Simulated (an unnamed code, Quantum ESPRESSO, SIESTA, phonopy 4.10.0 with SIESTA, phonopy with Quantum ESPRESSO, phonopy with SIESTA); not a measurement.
# W2CF2 (P-3m1): zone-centre modes from displaced atoms, part 2 of 2

Is this structure of W2CF2 (P-3m1) stable at the zone centre, and do the programs agree?

Quantum ESPRESSO 7.5; DFT LDA, scalar-relativistic, plane waves, JTH PAW pseudopotentials (first level; the others are named where they enter).

So far. Step 5 (Force constants by phonopy, Quantum ESPRESSO LDA (own …): The lowest optical mode at Γ lies at 121 cm⁻¹. Step 6 (The level's own cell, SIESTA LDA TZP): The free energy falls by 2.6 meV an atom, and the optimiser's largest gradient, the cell's included, ends at 1.7e-4 eV/Å.

**7. Displaced cells, SIESTA LDA TZP (own cell)**

Level of this step: DFT LDA, numerical atomic orbitals (TZP), PseudoDojo norm-conserving pseudopotentials converted to PSML (SIESTA).

forces.py reads:

```python
import os
import numpy as np
from ase.io import read, write
from ase.units import Rydberg
from ase.calculators.siesta import Siesta
from ase.calculators.siesta.parameters import Species
from glob import glob

def calculator(label):
    return Siesta(label='siesta', directory=label, command='mpirun -n 4 siesta < PREFIX.fdf > PREFIX.out', xc='PW92', basis_set='TZP',
                  energy_shift=0.01 * Rydberg, mesh_cutoff=800 * Rydberg, spin='non-polarized', pseudo_path=os.path.abspath('pseudo'), symlink_pseudos=True,
                  species=[Species(symbol=e, basis_set='TZP', pseudopotential=e + '.psml') for e in ['C', 'W', 'F']],
                  fdf_arguments={'kgrid.MonkhorstPack': ['12 0 0 0.0', '0 12 0 0.0', '0 0 1 0.0'], 'SCF.DM.Tolerance': 1e-6, 'MaxSCFIterations': 200, 'SCF.MustConverge': True,
                                 'ElectronicTemperature': '0.1 eV', 'SCF.Mixer.Weight': 0.2, 'SCF.Mixer.History': 8, 'Diag.ParallelOverK': True,
                                 'Grid.CellSampling': ['0.5 0.5 0.0', '0.5 0.0 0.5', '0.0 0.5 0.5']})

forces = []
for name in sorted(glob('POSCAR-*')):
    atoms = read(name, format='vasp')
    atoms.calc = calculator(name.replace('POSCAR', 'disp'))
    forces.append(atoms.get_forces())
    print(name, 'energy', round(atoms.get_potential_energy(), 6), 'eV  largest force', round(float(abs(forces[-1]).max()), 5), 'eV/A', flush=True)
np.save('forces.npy', np.array(forces))
```

POSCAR reads:

```
C  W  F 
 1.0000000000000000
     3.2500042002274054    0.0000000000000000    0.0000000000000000
    -1.6250021001137027    2.8145861998030610    0.0000000000000000
     0.0000000000000000    0.0000000000000000   20.0000000000000000
 C   W   F  
   1   2   2
Direct
  0.0000000000000000  0.0000000000000000  0.5000000000000000
  0.3333333333333333  0.6666666666666666  0.5466882000000001
  0.6666666666666665  0.3333333333333333  0.4533118000000000
  0.6666666666666665  0.3333333333333333  0.6101094000000000
  0.3333333333333333  0.6666666666666666  0.3898906000000000
```

displace.py reads:

```python
import phonopy
from phonopy.interface.calculator import read_crystal_structure, write_supercells_with_displacements

cell, info = read_crystal_structure('POSCAR', interface_mode='vasp')
ph = phonopy.Phonopy(cell, supercell_matrix=[1, 1, 1], primitive_matrix='P')
ph.generate_displacements(distance=0.02, is_diagonal=False)
write_supercells_with_displacements('vasp', ph.supercell, ph.supercells_with_displacements)
ph.save('phonopy_disp.yaml')
print(len(ph.supercells_with_displacements), 'displaced supercells of', len(ph.supercell), 'atoms')
```

Run with:

```
> python displace.py
> python forces.py
```

The program printed:

```text
POSCAR-001 energy -5630.096422 eV  largest force 0.5056 eV/A
POSCAR-002 energy -5630.100083 eV  largest force 0.16105 eV/A
POSCAR-003 energy -5630.098166 eV  largest force 0.31348 eV/A
[...]
POSCAR-007 energy -5630.098462 eV  largest force 0.17682 eV/A
POSCAR-008 energy -5630.101068 eV  largest force 0.18125 eV/A
```

Hardware: 4 MPI ranks of Arm Neoverse V2, shared host.

Worked out from the results:

```yaml
net_force_left_over_by_displaced_cell: 4.40e-4, 2.30e-4, 0.00274, 0.00367, 0.00178, 6.30e-4, 3.90e-4, 0.00173 eV/Å
```

The largest force components lie between 0.050 and 0.69 eV/Å.

**8. Force constants by phonopy, SIESTA LDA TZP (own cell)**

phonons.py reads:

```python
import numpy as np
import phonopy

ph = phonopy.load('phonopy_disp.yaml', produce_fc=False, is_nac=False)
f = np.load('forces.npy')
ph.forces = f - f.mean(axis=1, keepdims=True)
ph.produce_force_constants()
ph.symmetrize_force_constants()
ph.run_qpoints([[0, 0, 0]])
print('THz', np.round(ph.qpoints.frequencies[0], 3))
ph.set_irreps([0, 0, 0], degeneracy_tolerance=0.05)
ph.show_irreps()
```

Run with:

```
> python phonons.py
```

The program printed:

```text
THz [-0.     0.     0.     4.07   4.07   5.24   5.24   6.855  6.855  7.866
 10.985 11.372 13.167 23.014 23.014]

-------------------------------
  Irreducible representations
-------------------------------
q-point: [0. 0. 0.]
Point group: -3m
Point group at q-point: -3m

Original rotation matrices:

     1         2         3         4         5         6
 --------  --------  --------  --------  --------  --------
  1  0  0  -1  0  0   0 -1  0   0  1  0  -1  1  0   1 -1  0
  0  1  0   0 -1  0   1 -1  0  -1  1  0  -1  0  0   1  0  0
  0  0  1   0  0 -1   0  0  1   0  0 -1   0  0  1   0  0 -1

     7         8         9        10        11        12
 --------  --------  --------  --------  --------  --------
  0  1  0   0 -1  0   1 -1  0  -1  1  0  -1  0  0   1  0  0
  1  0  0  -1  0  0   0 -1  0   0  1  0  -1  1  0   1 -1  0
  0  0 -1   0  0  1   0  0 -1   0  0  1   0  0 -1   0  0  1

Transformation matrix:

 1.000  0.000  0.000
 0.000  1.000  0.000
 0.000  0.000  1.000

Rotation matrices after transformation matrix:

     E         i        C3        S6        C3        S6
 --------  --------  --------  --------  --------  --------
  1  0  0  -1  0  0   0 -1  0   0  1  0  -1  1  0   1 -1  0
  0  1  0   0 -1  0   1 -1  0  -1  1  0  -1  0  0   1  0  0
  0  0  1   0  0 -1   0  0  1   0  0 -1   0  0  1   0  0 -1

    C2'       sgd       C2'       sgd       C2'       sgd
 --------  --------  --------  --------  --------  --------
  0  1  0   0 -1  0   1 -1  0  -1  1  0  -1  0  0   1  0  0
  1  0  0  -1  0  0   0 -1  0   0  1  0  -1  1  0   1 -1  0
  0  0 -1   0  0  1   0  0 -1   0  0  1   0  0 -1   0  0  1

Character table:

  1 (  -0.000): Not found. Try adjusting tolerance value in IRREPS.
    ( 3,   0.0) ( 3, 180.0) ( 0,   0.0) ( 0,   0.0) ( 0,   0.0) ( 0,   0.0)
    ( 1, 180.0) ( 1,   0.0) ( 1, 180.0) ( 1,   0.0) ( 1, 180.0) ( 1,   0.0)

  4 (   4.070): Eg
    ( 2,   0.0) ( 2,   0.0) ( 1, 180.0) ( 1, 180.0) ( 1, 180.0) ( 1, 180.0)
    ( 0,   0.0) ( 0,   0.0) ( 0,   0.0) ( 0,   0.0) ( 0,   0.0) ( 0,   0.0)

  6 (   5.240): Eu
    ( 2,   0.0) ( 2, 180.0) ( 1, 180.0) ( 1,   0.0) ( 1, 180.0) ( 1,   0.0)
    ( 0,   0.0) ( 0,   0.0) ( 0,   0.0) ( 0,   0.0) ( 0,   0.0) ( 0,   0.0)

  8 (   6.855): Eg
    ( 2,   0.0) ( 2,   0.0) ( 1, 180.0) ( 1, 180.0) ( 1, 180.0) ( 1, 180.0)
    ( 0,   0.0) ( 0,   0.0) ( 0,   0.0) ( 0,   0.0) ( 0,   0.0) ( 0,   0.0)

 10 (   7.866): A1g
    ( 1,   0.0) ( 1,   0.0) ( 1,   0.0) ( 1,   0.0) ( 1,   0.0) ( 1,   0.0)
    ( 1,   0.0) ( 1,   0.0) ( 1,   0.0) ( 1,   0.0) ( 1,   0.0) ( 1,   0.0)

 11 (  10.985): A2u
    ( 1,   0.0) ( 1, 180.0) ( 1,   0.0) ( 1, 180.0) ( 1,   0.0) ( 1, 180.0)
    ( 1, 180.0) ( 1,   0.0) ( 1, 180.0) ( 1,   0.0) ( 1, 180.0) ( 1,   0.0)

 12 (  11.372): A1g
    ( 1,   0.0) ( 1,   0.0) ( 1,   0.0) ( 1,   0.0) ( 1,   0.0) ( 1,   0.0)
    ( 1,   0.0) ( 1,   0.0) ( 1,   0.0) ( 1,   0.0) ( 1,   0.0) ( 1,   0.0)

 13 (  13.167): A2u
    ( 1,   0.0) ( 1, 180.0) ( 1,   0.0) ( 1, 180.0) ( 1,   0.0) ( 1, 180.0)
    ( 1, 180.0) ( 1,   0.0) ( 1, 180.0) ( 1,   0.0) ( 1, 180.0) ( 1,   0.0)

 14 (  23.014): Eu
    ( 2,   0.0) ( 2, 180.0) ( 1, 180.0) ( 1,   0.0) ( 1, 180.0) ( 1,   0.0)
    ( 0,   0.0) ( 0,   0.0) ( 0,   0.0) ( 0,   0.0) ( 0,   0.0) ( 0,   0.0)
```

Worked out from the results:

```
highest optical zone-centre mode (no LO-TO term) : 767.7 cm⁻¹
lowest optical zone-centre mode                  : 135.8 cm⁻¹
```

No LO-TO term; unit eigenvectors of the mass-weighted matrix. Modes at Γ, with each element's share of the kinetic energy:

| mode | frequency (cm⁻¹) | C % | W % | F % |
| --- | --- | --- | --- | --- |
| 1 | 0.0 | 3 | 88 | 9 |
| 2 | 0.0 | 3 | 88 | 9 |
| 3 | 0.0 | 3 | 88 | 9 |
| 4 | 135.8 | 0 | 69 | 31 |
| 5 | 135.8 | 0 | 69 | 31 |
| 6 | 174.8 | 0 | 9 | 90 |
| 7 | 174.8 | 0 | 9 | 90 |
| 8 | 228.7 | 0 | 31 | 69 |
| 9 | 228.7 | 0 | 31 | 69 |
| 10 | 262.4 | 0 | 79 | 21 |
| 11 | 366.4 | 9 | 12 | 80 |
| 12 | 379.3 | 0 | 21 | 79 |
| 13 | 439.2 | 88 | 0 | 11 |
| 14 | 767.7 | 97 | 2 | 0 |
| 15 | 767.7 | 97 | 2 | 0 |

The highest optical mode goes from 758 cm⁻¹ in the first level to 768 cm⁻¹ in its own cell, of the same volume.

**9. The two compared: Quantum ESPRESSO LDA JTH PAW 50 (own cell) and SIESTA LDA TZP (own cell)**

Modes are matched by rank at each shared wavevector, so modes of unlike symmetry can be paired where their order differs.

Numbers from this step:

- root-mean-square difference: 20.52 cm⁻¹
- largest difference: 37.46 cm⁻¹

Mode numbers are those of the first run; the acoustic modes at Γ are left out. Frequencies side by side, by row:

| q (reciprocal lattice) | mode | Quantum ESPRESSO LDA JTH PAW 50 (own cell) (cm⁻¹) | SIESTA LDA TZP (own cell) (cm⁻¹) |
| --- | --- | --- | --- |
| 0 0 0 | 4 | 121.2 | 135.8 |
| 0 0 0 | 5 | 121.2 | 135.8 |
| 0 0 0 | 6 | 137.3 | 174.8 |
| 0 0 0 | 7 | 137.3 | 174.8 |
| 0 0 0 | 8 | 205.5 | 228.7 |
| 0 0 0 | 9 | 205.5 | 228.7 |
| 0 0 0 | 10 | 260.6 | 262.4 |
| 0 0 0 | 11 | 354.9 | 366.4 |
| 0 0 0 | 12 | 359.7 | 379.3 |
| 0 0 0 | 13 | 445.5 | 439.2 |
| 0 0 0 | 14 | 758 | 767.7 |
| 0 0 0 | 15 | 758 | 767.7 |

The largest difference on the solved modes is 37.5 cm⁻¹, 4.9 % of the first level's highest frequency, between 137 and 175 cm⁻¹ as paired by rank.

**10. The ladder**

Results are set side by side.

Optical modes at the zone centre, no LO-TO term. Levels:

| level | volume (Å³/atom) | highest (cm⁻¹) | median (cm⁻¹) | lowest optical (cm⁻¹) | imaginary modes |
| --- | --- | --- | --- | --- | --- |
| Quantum ESPRESSO LDA JTH PAW 50 (own cell) | 36.58 | 758 | 233.1 | 121.2 | 0 |
| SIESTA LDA TZP (own cell) | 36.59 | 767.7 | 245.5 | 135.8 | 0 |

The highest mode spans 758.0 to 767.7 cm⁻¹ over the rows.

**11. Summary of results**

| Quantity | Value |
| --- | --- |
| space group after relaxation | P-3m1 |
| highest and lowest optical mode, Quantum ESPRESSO LDA JTH PAW 50 (own cell) | 758 and 121 cm⁻¹ |
| highest and lowest optical mode, SIESTA LDA TZP (own cell) | 768 and 136 cm⁻¹ |
| highest optical zone-centre mode (no LO-TO term) (first level) | 758.0 cm⁻¹ |

With Quantum ESPRESSO LDA the optical modes of W2CF2 at the zone centre run from 121 to 758 cm⁻¹, so it is stable at Γ. Each in its own relaxed cell, SIESTA LDA TZP misses Quantum ESPRESSO LDA JTH PAW 50 by 2.7 % of its highest frequency (root mean square). The levels ran on unlike k meshes (12×12×1 and 15×15×1), which enters the differences in a metal. Where modes are paired by rank, a crossing of modes can hide larger changes than these shares show. No row of the table has an imaginary mode at the zone centre; other wavevectors were not solved. These are harmonic frequencies at zero temperature: anharmonic shifts and linewidths and thermal expansion are left out. Spin-orbit coupling is left out, which can matter for the heavy elements here. The sheet is repeated along c with vacuum between and no cut of the Coulomb interaction. In a metal the frequencies hang on the k mesh and the smearing, most of all near Kohn anomalies. The unnamed code's run uses PAW files made for PBE under another functional. The sheet was typed on a prototype. The electrons are smeared by 0.1 eV in the forces, which acts like an electron temperature; in a metal or semimetal, modes can move by several per cent with it and with the k mesh.

[Host names and launcher messages were left out of these logs when they were recorded.]

[Logs are printed without paths, hosts, clocks, repeated set-up lines and the standing remarks that a program may print on its own settings, such as how far it seeks lower states.]

[Hosts, paths, dates, database ids (printed as entryN), source tags and the programs' standing remarks are cut or masked in the printed files.]
